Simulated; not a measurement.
# Sr on Ta(100): change of the work function, part 3 of 4

Wanted: Δφ(θ) for Sr/Ta(100), starting from the bridge site.

Plane-wave DFT, PBE, built-in PAW (the session's first sound run).

So far, work function, upper face (eV): step 2 (the clean slab) 3.77; step 3 (21 atoms, coverage 0.25 ML, cell 2x2) 2.22.

## (4) Adsorbate added, coverage 0.5 ML

System of this step: Sr/Ta(100). The cell holds 22 atoms: 20 Ta and 2 Sr. Its edges and angles: a = 6.620 Å, b = 6.620 Å, c = 27.912 Å, α = 90.0°, β = 90.0°, γ = 90.0°. Vacuum lies along c.

Another coverage, to see how the dipoles act on each other as their distance changes.

File input.yaml:

```yaml
crystal:
  lattice:
    - [6.62, 0.0, 0.0]
    - [0.0, 6.62, 0.0]
    - [0.0, 0.0, 27.9119892209]
  atoms:
    - { symbol: Ta, position: [0.0, 0.0, 0.322442085] }
    - { symbol: Ta, position: [0.25, 0.25, 0.3817356017] }
    - { symbol: Ta, position: [0.0, 0.0, 0.4415009425] }
    - { symbol: Ta, position: [0.25, 0.25, 0.502022248] }
    - { symbol: Ta, position: [0.0, 0.0, 0.5537137471] }
    - { symbol: Ta, position: [0.0, 0.5, 0.322442085] }
    - { symbol: Ta, position: [0.25, 0.75, 0.3817356017] }
    - { symbol: Ta, position: [0.0, 0.5, 0.4415009425] }
    - { symbol: Ta, position: [0.25, 0.75, 0.502022248] }
    - { symbol: Ta, position: [0.0, 0.5, 0.5537137471] }
    - { symbol: Ta, position: [0.5, 0.0, 0.322442085] }
    - { symbol: Ta, position: [0.75, 0.25, 0.3817356017] }
    - { symbol: Ta, position: [0.5, 0.0, 0.4415009425] }
    - { symbol: Ta, position: [0.75, 0.25, 0.502022248] }
    - { symbol: Ta, position: [0.5, 0.0, 0.5537137471] }
    - { symbol: Ta, position: [0.5, 0.5, 0.322442085] }
    - { symbol: Ta, position: [0.75, 0.75, 0.3817356017] }
    - { symbol: Ta, position: [0.5, 0.5, 0.4415009425] }
    - { symbol: Ta, position: [0.75, 0.75, 0.502022248] }
    - { symbol: Ta, position: [0.5, 0.5, 0.5537137471] }
    - { symbol: Sr, position: [0.25, 0.0, 0.677557915] }
    - { symbol: Sr, position: [0.75, 0.5, 0.677557915] }
kpoints:
  mp_grid: { grid: [5, 5, 1] }
hamiltonian:
  xc: pbe
scf:
  occupations: { method: fermi_dirac, width: 0.1 }
  convergence: { dr2_threshold: 1.0e-08 }
efield:
  axis: 3
  dipole_correction: true
  ramp_position: 0.97
  ramp_width: 0.06
relax:
  f_tol: 0.02
  max_steps: 60
  constraints: [{ sites: [0, 1, 5, 6, 10, 11, 15, 16] }]
output:
  bader: true
  dos: { projected: true, e_range: [-8, 4] }
  write_potential: true
  write_density: true
  volumetric_format: npy
```

Command:

```console
$ dft run input.yaml --threads 4 --pin off --max-ram 12288MiB --backend cpu --events-out ev --progress --plain --runs-dir out
```

Numbers of over 12 decimals in the logs are rounded to 6 here.

Log:

```text
[...]
Crystal: 22 atoms, lattice volume = 1223.226 Å³
Basis set: ecut = 420 eV, 23853 PW (Γ), exchange–correlation on 90×90×384 points (8 copies of the dense FFT grid, shifted against one another)
Bands: 168, of which v1, the nominal top of the filled ones, is band 140 counted from 1 (139 counted from 0)
Symmetry: 8 space group operations
[...]
k-points: 9 of 25
[...]
SCF iter   1: F=—  HF=-205719.900708 eV  |F-HF|=—  |Δ(HF+E_count)|=         —  Δρ=6.00e-3  dr2=9.43e0  ethr=1.77e-3  p=0.462 e·Å  D=6.84e-2 V/Å  ΔV_dip=-1.91 eV  dr2_dipole=7.02e0  V_vac-E_F(+/−)=2.21/4.12 eV  ⟨swp⟩=18.0  Hψ=9277  notcnv=0  defer=1
[...]
SCF iter  10: F=-205719.510490 eV  HF=-205719.510490 eV  |F-HF|=1.43e-9  |Δ(HF+E_count)|=   1.28e-8  Δρ=3.61e-7  dr2=4.66e-9  ethr=3.57e-12  p=0.264 e·Å  D=3.91e-2 V/Å  ΔV_dip=-1.09 eV  dr2_dipole=1.02e-9  V_vac-E_F(+/−)=2.88/3.97 eV  ⟨swp⟩=15.4  Hψ=13102  notcnv=0
SCF 1 converged in 10 iterations: F = -205719.510490 eV  dr2 = 4.66e-9
[...]
relax step   1: F+E_penalty+E_count = -205719.51048971 eV  Δ(F+E_penalty+E_count) = +0.000e0 eV  max|allowed force component| = 4.570e-1 eV/Å  Δτ_max = 0.0000 Å  (10 SCF iters, accepted)
[...]
SCF iter  10: F=-205719.586073 eV  HF=-205719.586073 eV  |F-HF|=3.78e-10  |Δ(HF+E_count)|=   1.48e-9  Δρ=2.17e-7  dr2=1.76e-9  ethr=3.57e-12  p=0.271 e·Å  D=4.00e-2 V/Å  ΔV_dip=-1.12 eV  dr2_dipole=9.44e-11  V_vac-E_F(+/−)=2.84/3.96 eV  ⟨swp⟩=13.0  Hψ=11771  notcnv=0
SCF 2 converged in 10 iterations: F = -205719.586073 eV  dr2 = 1.76e-9
relax step   2: F+E_penalty+E_count = -205719.58607274 eV  Δ(F+E_penalty+E_count) = -7.558e-2 eV  max|allowed force component| = 4.145e-1 eV/Å  Δτ_max = 0.0836 Å  (10 SCF iters, accepted)
[...]
SCF iter   1: F=—  HF=-205719.814690 eV  |F-HF|=—  |Δ(HF+E_count)|=         —  Δρ=3.27e-3  dr2=2.04e0  ethr=5.64e-4  p=0.271 e·Å  D=4.00e-2 V/Å  ΔV_dip=-1.12 eV  dr2_dipole=2.66e-1  V_vac-E_F(+/−)=2.86/3.98 eV  ⟨swp⟩=1.3  Hψ=5670  notcnv=0
[...]
eigensolver tolerance schedule calibrated: the retry pair's looser diagonalisation under-reported the residual by θ = 0.23 (0.31/decade); ethr = c·dr2/N_el runs at the constant in force after the calibration composes with the one it found (an armed cap, an earlier calibration), c = 1.1e-2
[...]
SCF iter   2: F=—  HF=-205719.749843 eV  |F-HF|=—  |Δ(HF+E_count)|=   6.48e-2  Δρ=9.85e-4  dr2=9.14e-2  ethr=7.76e-5  p=0.302 e·Å  D=4.47e-2 V/Å  ΔV_dip=-1.25 eV  dr2_dipole=7.81e-4  V_vac-E_F(+/−)=2.72/3.97 eV  ⟨swp⟩=3.2  Hψ=2622  notcnv=0
[...]
SCF iter  10: F=-205719.747649 eV  HF=-205719.747649 eV  |F-HF|=6.11e-10  |Δ(HF+E_count)|=   2.36e-9  Δρ=2.38e-7  dr2=2.24e-9  ethr=1.00e-12  p=0.302 e·Å  D=4.47e-2 V/Å  ΔV_dip=-1.25 eV  dr2_dipole=4.59e-10  V_vac-E_F(+/−)=2.72/3.96 eV  ⟨swp⟩=14.1  Hψ=11893  notcnv=0
SCF 3 converged in 10 iterations: F = -205719.747649 eV  dr2 = 2.24e-9
relax step   3: F+E_penalty+E_count = -205719.74764857 eV  Δ(F+E_penalty+E_count) = -1.616e-1 eV  max|allowed force component| = 2.494e-1 eV/Å  Δτ_max = 0.1973 Å  (10 SCF iters, accepted)
[...]
relax step   4: F+E_penalty+E_count = -205719.83471661 eV  Δ(F+E_penalty+E_count) = -8.707e-2 eV  max|allowed force component| = 2.033e-1 eV/Å  Δτ_max = 0.1931 Å  (10 SCF iters, accepted)
[...]
relax step   5: F+E_penalty+E_count = -205719.89450918 eV  Δ(F+E_penalty+E_count) = -5.979e-2 eV  max|allowed force component| = 2.906e-1 eV/Å  Δτ_max = 0.1960 Å  (10 SCF iters, accepted)
[...]
relax step   6: F+E_penalty+E_count = -205719.91555473 eV  Δ(F+E_penalty+E_count) = -2.105e-2 eV  max|allowed force component| = 2.167e-1 eV/Å  Δτ_max = 0.1984 Å  (11 SCF iters, accepted)
[...]
relax step   7: F+E_penalty+E_count = -205719.94749883 eV  Δ(F+E_penalty+E_count) = -3.194e-2 eV  max|allowed force component| = 7.720e-2 eV/Å  Δτ_max = 0.1278 Å  (10 SCF iters, accepted)
[...]
relax step   8: F+E_penalty+E_count = -205719.94723795 eV  Δ(F+E_penalty+E_count) = +2.609e-4 eV  max|allowed force component| = 8.739e-2 eV/Å  Δτ_max = 0.0603 Å  (10 SCF iters, rejected (line search))
SCF iter   1: F=—  HF=-205719.962595 eV  |F-HF|=—  |Δ(HF+E_count)|=         —  Δρ=1.62e-3  dr2=4.19e-1  ethr=1.41e-3  p=0.375 e·Å  D=5.55e-2 V/Å  ΔV_dip=-1.55 eV  dr2_dipole=1.12e-1  V_vac-E_F(+/−)=2.42/3.96 eV  ⟨swp⟩=3.0  Hψ=2254  notcnv=0
[...]
SCF iter  10: F=-205719.952878 eV  HF=-205719.952878 eV  |F-HF|=7.28e-10  |Δ(HF+E_count)|=   2.39e-9  Δρ=1.61e-7  dr2=9.80e-10  ethr=3.57e-12  p=0.371 e·Å  D=5.49e-2 V/Å  ΔV_dip=-1.53 eV  dr2_dipole=1.14e-11  V_vac-E_F(+/−)=2.43/3.96 eV  ⟨swp⟩=10.8  Hψ=10711  notcnv=0
SCF 9 converged in 10 iterations: F = -205719.952878 eV  dr2 = 9.80e-10
relax step   9: F+E_penalty+E_count = -205719.95287760 eV  Δ(F+E_penalty+E_count) = -5.379e-3 eV  max|allowed force component| = 6.163e-3 eV/Å  Δτ_max = 0.0301 Å  (10 SCF iters, accepted)
[...]
the search or the solves at the SCF's close seem to have found levels that the self-consistency loop had missed (the run counts 1). By its estimate they hold 4.47e-11 electrons. The energies and the density leave them out; if the run goes on with those levels, later outputs use occupations computed again with them
[...]
SCF converged after 10 iterations
Free energy (F): -205719.952878 eV
[...]
Internal energy: -205719.079763 eV  (E = F + TS)
E sigma→0 (E₀):  -205719.516321 eV
Entropy (-TS):   -0.873114 eV (-39.687 meV/atom)
Fermi energy:    4.182722 eV
Dipole field:    D = 0.054926 V/Å  (p = 0.371299 e·Å, saw-weighted, corrected)
Work function:   Φ+ = 2.4306 eV   Φ− = 3.9637 eV
[...]
--- Forces (eV/Å), atoms counted from 1 ---
  atom   1  Ta     0.05239443    -0.00000000     1.33923895
  atom   2  Ta    -0.00000000    -0.10882371    -1.33573855
  atom   3  Ta    -0.00616337     0.00000000    -0.00141283
  atom   4  Ta    -0.00000000     0.00575945    -0.00258011
  atom   5  Ta    -0.00393481     0.00000000     0.00010630
  atom   6  Ta    -0.05239443    -0.00000000     1.33923895
  atom   7  Ta    -0.00000000     0.10882371    -1.33573855
  atom   8  Ta     0.00616337    -0.00000000    -0.00141283
  atom   9  Ta     0.00000000    -0.00575945    -0.00258011
  atom  10  Ta     0.00393481    -0.00000000     0.00010630
  atom  11  Ta    -0.05239443    -0.00000000     1.33923895
  atom  12  Ta    -0.00000000     0.10882371    -1.33573855
  atom  13  Ta     0.00616337    -0.00000000    -0.00141283
  atom  14  Ta     0.00000000    -0.00575945    -0.00258011
  atom  15  Ta     0.00393481    -0.00000000     0.00010630
  atom  16  Ta     0.05239443    -0.00000000     1.33923895
  atom  17  Ta    -0.00000000    -0.10882371    -1.33573855
  atom  18  Ta    -0.00616337     0.00000000    -0.00141283
  atom  19  Ta    -0.00000000     0.00575945    -0.00258011
  atom  20  Ta    -0.00393481     0.00000000     0.00010630
  atom  21  Sr     0.00000000     0.00000000     0.00077671
  atom  22  Sr     0.00000000    -0.00000000     0.00077671
  max |Σ_I F_I| component: 8.43e-6 eV/Å
--- Band table (eV; the first three rows and the last of 9) ---
  k-point 0: bands = [... 136 lower, 4.0898, 4.4399, 4.4798, 4.4836, 4.6309, 4.6476, 4.7287, 4.7918, ... 24 higher]
  k-point 1: bands = [... 136 lower, 4.2368, 4.3030, 4.3286, 4.3408, 4.3542, 4.5233, 4.5727, 4.6005, ... 24 higher]
  k-point 2: bands = [... 136 lower, 4.0374, 4.0998, 4.1558, 4.1569, 4.1718, 4.1891, 4.3376, 4.5104, ... 24 higher]
  k-point 8: bands = [... 136 lower, 3.4924, 3.5708, 3.6125, 3.7122, 3.9022, 4.0099, 4.2136, 4.2349, ... 24 higher]
--- Relaxed structure (9 steps of the walk, 8 accepted, 0 SCFs on fresh bases) ---
  F+E_penalty+E_count = -205719.95287760 eV   max|allowed force component| = 6.163e-3 eV/Å
  atoms:
    - { symbol: Ta, position: [0.0, 0.0, 0.322442085] }
    - { symbol: Ta, position: [0.25, 0.25, 0.381736] }
    - { symbol: Ta, position: [-0.00206849, 0, 0.441003] }
    - { symbol: Ta, position: [0.25, 0.241185, 0.501564] }
    - { symbol: Ta, position: [-0.030628, 0, 0.555195] }
    - { symbol: Ta, position: [0.0, 0.5, 0.322442085] }
    - { symbol: Ta, position: [0.25, 0.750000, 0.381736] }
    - { symbol: Ta, position: [0.00206849, 0.5, 0.441003] }
    - { symbol: Ta, position: [0.25, 0.758815, 0.501564] }
    - { symbol: Ta, position: [0.030628, 0.5, 0.555195] }
    - { symbol: Ta, position: [0.5, 0.0, 0.322442085] }
    - { symbol: Ta, position: [0.750000, 0.25, 0.381736] }
    - { symbol: Ta, position: [0.502068, 0, 0.441003] }
    - { symbol: Ta, position: [0.750000, 0.258815, 0.501564] }
    - { symbol: Ta, position: [0.530628, 0.0, 0.555195] }
    - { symbol: Ta, position: [0.5, 0.5, 0.322442085] }
    - { symbol: Ta, position: [0.750000, 0.750000, 0.381736] }
    - { symbol: Ta, position: [0.497932, 0.5, 0.441003] }
    - { symbol: Ta, position: [0.750000, 0.741185, 0.501564] }
    - { symbol: Ta, position: [0.469372, 0.5, 0.555195] }
    - { symbol: Sr, position: [0.25, 0, 0.651135] }
    - { symbol: Sr, position: [0.750000, 0.5, 0.651135] }
--- Bader charges: 22 sites ---
  site symbol  charge [e]  shift [e]
     0     Ta     -0.1236     0.0000
     1     Ta      0.0659     0.0000
     2     Ta      0.1266     0.0000
     3     Ta      0.0231     0.0000
     4     Ta     -0.4665     0.0000
     5     Ta     -0.1237     0.0000
     6     Ta      0.0659     0.0000
     7     Ta      0.1266     0.0000
     8     Ta      0.0231     0.0000
     9     Ta     -0.4665     0.0000
    10     Ta     -0.1237     0.0000
    11     Ta      0.0659     0.0000
    12     Ta      0.1266     0.0000
    13     Ta      0.0231     0.0000
    14     Ta     -0.4665     0.0000
    15     Ta     -0.1237     0.0000
    16     Ta      0.0659     0.0000
    17     Ta      0.1266     0.0000
    18     Ta      0.0230     0.0000
    19     Ta     -0.4665     0.0000
    20     Sr      0.7492     0.0000
    21     Sr      0.7492     0.0000
  estimated error of the sums over rays = 6.5e-4 e
```

Wall time 12 min (4 threads of Arm Neoverse V1, shared host); peak memory 4.7 GiB.

The steps of the relaxation:

```csv
step,energy less that of the first step (eV),largest force component (eV/Å)
1,0.0000,0.4570
2,-0.0756,0.4145
3,-0.2372,0.2494
4,-0.3242,0.2033
5,-0.3840,0.2906
6,-0.4051,0.2167
7,-0.4370,0.0772
8,-0.4367,0.0874
9,-0.4424,0.0062
```

Relaxation step 8 was tried and not accepted.

Forces are held to the 8 operations that the run works with; a distortion that breaks them can't arise in this run.

The atoms that moved most (Å):

```csv
atom,dx,dy,dz,length
Sr21,0.000,0.000,-0.738,0.738
Sr22,0.000,0.000,-0.738,0.738
Ta5,-0.203,0.000,0.041,0.207
Ta10,0.203,0.000,0.041,0.207
Ta15,0.203,0.000,0.041,0.207
Ta20,-0.203,0.000,0.041,0.207
Ta9,0.000,0.058,-0.013,0.060
Ta4,0.000,-0.058,-0.013,0.060
```

The relaxed structure:

```
Ta Sr
1.0
     6.62000    0.00000    0.00000
     0.00000    6.62000    0.00000
     0.00000    0.00000   27.91199
Ta Sr
20 2
Direct
  0.00000 0.00000 0.32244
  0.25000 0.25000 0.38174
  0.99793 0.00000 0.44100
  0.25000 0.24118 0.50156
  0.96937 0.00000 0.55519
  0.00000 0.50000 0.32244
  0.25000 0.75000 0.38174
  0.00207 0.50000 0.44100
  0.25000 0.75882 0.50156
  0.03063 0.50000 0.55519
  0.50000 0.00000 0.32244
  0.75000 0.25000 0.38174
  0.50207 0.00000 0.44100
  0.75000 0.25882 0.50156
  0.53063 0.00000 0.55519
  0.50000 0.50000 0.32244
  0.75000 0.75000 0.38174
  0.49793 0.50000 0.44100
  0.75000 0.74118 0.50156
  0.46937 0.50000 0.55519
  0.25000 0.00000 0.65114
  0.75000 0.50000 0.65114
```

Numbers from this step:

```
energy at zero smearing        : -205719.5163 eV
work function, upper face      : 2.431 eV
work function, lower face      : 3.964 eV
dipole along the normal        : 0.3713 e·Å
step between the vacuum levels : -1.533 eV
```

Running mean over 1.655 Å of the planar mean; the ramp of the sawtooth is left out. Table of electron's electrostatic potential energy less the Fermi level by z:

```csv
z (Å),electron's electrostatic potential energy less the Fermi level (eV)
3.5,3.96
4.0,3.96
4.5,3.96
5.0,3.95
5.5,3.92
6.0,3.84
6.5,3.61
7.0,2.98
7.5,1.21
8.0,-2.61
8.5,-7.24
9.0,-9.79
9.5,-10.3
10.0,-10.2
10.5,-10.1
11.0,-10.1
11.5,-10.1
12.0,-10.1
12.5,-9.98
13.0,-9.83
13.5,-9.94
14.0,-10.5
14.5,-11.4
15.0,-11.4
15.5,-10.1
16.0,-7.12
16.5,-3.01
17.0,-1.23
17.5,-3.37
18.0,-5.48
18.5,-5.39
19.0,-2.84
19.5,0.0764
20.0,1.38
20.5,1.94
21.0,2.20
21.5,2.33
22.0,2.39
22.5,2.41
23.0,2.42
23.5,2.43
24.0,2.43
24.5,2.43
```

The density of states has structure finer than the step of the table below, so its rows give means over 0.2 eV, whole bins alone (the curve runs from -8 to 1.65 eV). Peaks (eV: height): -2.74: 46.4, -1.56: 40.7, -1.35: 47.3, -1.26: 64.4, 0.03: 54.6, 0.39: 53.6, 0.48: 52.6.

The density of states by energy, zero at the Fermi level; means over each step:

```csv
energy (eV),density of states (states/eV a cell)
-7.8,0
-7.6,0.00896
-7.4,0.842
-7.2,1.31
-7.0,1.19
-6.8,1.53
-6.6,2.53
-6.4,1.05
-6.2,0.836
-6.0,1.40
-5.8,4.87
-5.6,2.09
-5.4,3.20
-5.2,4.01
-5.0,1.58
-4.8,7.28
-4.6,6.25
-4.4,3.72
-4.2,13.8
-4.0,12.0
-3.8,15.7
-3.6,13.3
-3.4,17.9
-3.2,22.7
-3.0,22.6
-2.8,21.0
-2.6,17.7
-2.4,14.4
-2.2,9.22
-2.0,13.1
-1.8,26.1
-1.6,27.8
-1.4,36.8
-1.2,46.9
-1.0,27.6
-0.8,24.6
-0.6,23.9
-0.4,29.7
-0.2,23.9
0.0,28.6
0.2,21.9
0.4,37.1
0.6,31.5
0.8,23.8
1.0,21.2
1.2,17.5
1.4,20.9
```

Projected DOS per atom over height of the atomic layer and energy from the Fermi level. Layers: Ta4 Ta4 Ta4 Ta4 Ta4 Sr2 from below.

Ten even steps from '_' (0.00 states/eV) to '@' (2.92 states/eV), each cell a mean:
```
==......==__
==......--__
@@::::::++..
==::::::++..
==------==..
++--==--==__
**++**++**..
======++++::
::::..::::__
::--::--::__
--==------__
::::------__
..::--::..__
....::....__
__......____
____________
____________
____________
____________
____________
____________
____________
```
Columns: height of the atomic layer (Å) from 9 to 18.2 (not evenly spaced); rows upwards: energy from the Fermi level (eV) from -7.96 to 1.65.

The relaxation took 9 steps and lowered the energy by 0.44 eV; the largest force on the free atoms ends at 0.0062 eV/Å.

The covered face has 2.43 eV, -1.33 eV against the clean one; the bare back face has moved by -0.00 eV, a measure of how thin the slab is.

## (5) Work function against coverage

This step: plane-wave DFT, PBE, built-in PAW; work function against coverage.

The runs are now put side by side.

Numbers from this step:

- work function of the clean face: 3.765 eV
- largest change of the work function: -1.550 eV

Work function of the covered face against coverage:

```csv
coverage (adsorbates/nm²),work function of the covered face (eV)
0.00,3.77
2.28,2.22
4.56,2.43
```

The dipole per adsorbate comes from the change of the cell's dipole. Coverage, by row:

```csv
coverage (1/nm²),coverage (ML),work function (eV),change (eV),"dipole per adsorbate, positive end outwards (debye)",mean height of the added atoms over the highest substrate atom (Å)
2.282,0.25,2.215,-1.55,1.805,2.501
4.564,0.5,2.431,-1.335,0.776,2.678
```

## (6) The 0.25 ML cell at another level of theory, cutoff 500 eV, functional r2SCAN

This step: plane-wave DFT, r2SCAN, built-in PAW.

System of this step: Sr/Ta(100). The cell holds 21 atoms: 20 Ta and 1 Sr. Cell: a = 6.620 Å, b = 6.620 Å, c = 27.912 Å, α = 90.0°, β = 90.0°, γ = 90.0°. Vacuum lies along c.

The geometry is kept and the functional is r2SCAN; other changes against the main runs: cutoff 420 → 500.

File input.yaml:

```yaml
crystal:
  lattice:
    - [6.62, 0.0, 0.0]
    - [0.0, 6.62, 0.0]
    - [0.0, 0.0, 27.9119892209]
  atoms:
    - { symbol: Ta, position: [0.0, 0.0, 0.322442085] }
    - { symbol: Ta, position: [0.25, 0.25, 0.3817356017] }
    - { symbol: Ta, position: [0.0037708136, 0.0, 0.4409539225] }
    - { symbol: Ta, position: [0.25, 0.2492453467, 0.5049217924] }
    - { symbol: Ta, position: [-0.028772449, 0.0, 0.5521982025] }
    - { symbol: Ta, position: [0.0, 0.5, 0.322442085] }
    - { symbol: Ta, position: [0.25, 0.75, 0.3817356017] }
    - { symbol: Ta, position: [0.0060802384, 0.5, 0.4413682432] }
    - { symbol: Ta, position: [0.25, 0.7507546533, 0.5049217924] }
    - { symbol: Ta, position: [-0.00715501, 0.5, 0.5561274745] }
    - { symbol: Ta, position: [0.5, 0.0, 0.322442085] }
    - { symbol: Ta, position: [0.75, 0.25, 0.3817356017] }
    - { symbol: Ta, position: [0.4962291864, 0.0, 0.4409539225] }
    - { symbol: Ta, position: [0.75, 0.2564011021, 0.4991133832] }
    - { symbol: Ta, position: [0.528772449, 0.0, 0.5521982025] }
    - { symbol: Ta, position: [0.5, 0.5, 0.322442085] }
    - { symbol: Ta, position: [0.75, 0.75, 0.3817356017] }
    - { symbol: Ta, position: [0.4939197616, 0.5, 0.4413682432] }
    - { symbol: Ta, position: [0.75, 0.7435988979, 0.4991133832] }
    - { symbol: Ta, position: [0.50715501, 0.5, 0.5561274745] }
    - { symbol: Sr, position: [0.25, 0.0, 0.6457252934] }
kpoints:
  mp_grid: { grid: [5, 5, 1] }
hamiltonian:
  xc: r2scan
scf:
  occupations: { method: fermi_dirac, width: 0.1 }
  convergence: { dr2_threshold: 1.0e-08 }
efield:
  axis: 3
  dipole_correction: true
  ramp_position: 0.97
  ramp_width: 0.06
output:
  write_potential: true
  write_density: true
  volumetric_format: npy
```

Log:

```text
[...]
Crystal: 21 atoms, lattice volume = 1223.226 Å³
Basis set: ecut = 500 eV, 30949 PW (Γ), exchange–correlation on 200×200×864 points (64 copies of the dense FFT grid, shifted against one another)
Bands: 162, of which v1, the nominal top of the filled ones, is band 135 counted from 1 (134 counted from 0)
Symmetry: 4 space group operations
[...]
k-points: 9 of 25
[...]
SCF iter   1: F=—  HF=-202426.371281 eV  |F-HF|=—  |Δ(HF+E_count)|=         —  Δρ=7.77e-3  dr2=9.38e0  dr2_τ=4.24e-1  ethr=1.77e-3  p=0.541 e·Å  D=8.01e-2 V/Å  ΔV_dip=-2.24 eV  dr2_dipole=1.94e-1  V_vac-E_F(+/−)=1.93/4.16 eV  ⟨swp⟩=13.1  Hψ=8046  notcnv=0
[...]
SCF iter  12: F=-202426.433983 eV  HF=-202426.433983 eV  |F-HF|=5.53e-10  |Δ(HF+E_count)|=   1.00e-8  Δρ=2.29e-7  dr2=2.00e-9  dr2_τ=1.16e-10  ethr=3.70e-12  p=0.456 e·Å  D=6.75e-2 V/Å  ΔV_dip=-1.88 eV  dr2_dipole=1.94e-10  V_vac-E_F(+/−)=2.11/3.99 eV  ⟨swp⟩=12.8  Hψ=4549  notcnv=0
SCF 1 converged in 12 iterations: F = -202426.433983 eV  dr2 = 2.00e-9
[...]
SCF converged after 12 iterations
Free energy (F): -202426.433983 eV
[...]
Internal energy: -202425.767943 eV  (E = F + TS)
E sigma→0 (E₀):  -202426.100963 eV
Entropy (-TS):   -0.666040 eV (-31.716 meV/atom)
Fermi energy:    3.880560 eV
Dipole field:    D = 0.067513 V/Å  (p = 0.456386 e·Å, saw-weighted, corrected)
Work function:   Φ+ = 2.1096 eV   Φ− = 3.9941 eV
[...]
--- Band table (eV; the first three rows and the last of 9) ---
  k-point 0: bands = [... 131 lower, 3.7630, 3.7752, 4.2078, 4.2272, 4.3791, 4.3928, 4.5625, 4.5776, ... 23 higher]
  k-point 1: bands = [... 131 lower, 3.7842, 3.7927, 3.9709, 4.0727, 4.1491, 4.1803, 4.2408, 4.4504, ... 23 higher]
  k-point 2: bands = [... 131 lower, 3.5783, 3.6931, 3.7116, 3.9377, 3.9477, 4.0946, 4.1224, 4.2308, ... 23 higher]
  k-point 8: bands = [... 131 lower, 3.1132, 3.1235, 3.1561, 3.3672, 3.6077, 3.7581, 3.9936, 4.1281, ... 23 higher]
```

Elapsed: 3.8 min, on 4 threads; peak memory 7 GiB.

The column dr2 measures how far the density is from self-consistency, as an energy; F and HF (Harris–Foulkes) agree once it is small.

This step gave:

```yaml
energy_at_zero_smearing: -202426.1010 eV
work_function_upper_face: 2.110 eV
work_function_lower_face: 3.994 eV
dipole_along_the_normal: 0.4564 e·Å
step_between_the_vacuum_levels: -1.884 eV
```

The work function comes to 2.11 eV, -0.11 eV from the first level.

(Part 3 of 4 ends here.)

[Logs are printed without paths, hosts, clocks, repeated set-up lines and the standing remarks that a program may print on its own settings, such as how far it seeks lower states.]

[Hosts, paths, dates, database ids (printed as entryN), source tags and the programs' standing remarks are cut or masked in the printed files.]

[Maps of the electrostatic potential energy from the program leave out the sawtooth potential of an applied field or a dipole correction, so their vacuum need not be flat; planar profiles and work functions include it.]

[The density of states shown here was stored with 400 of the rows of the run's finer table, so its peaks can read low, often by over a quarter, or be missed, and its means over a window can be off by a tenth or more.]
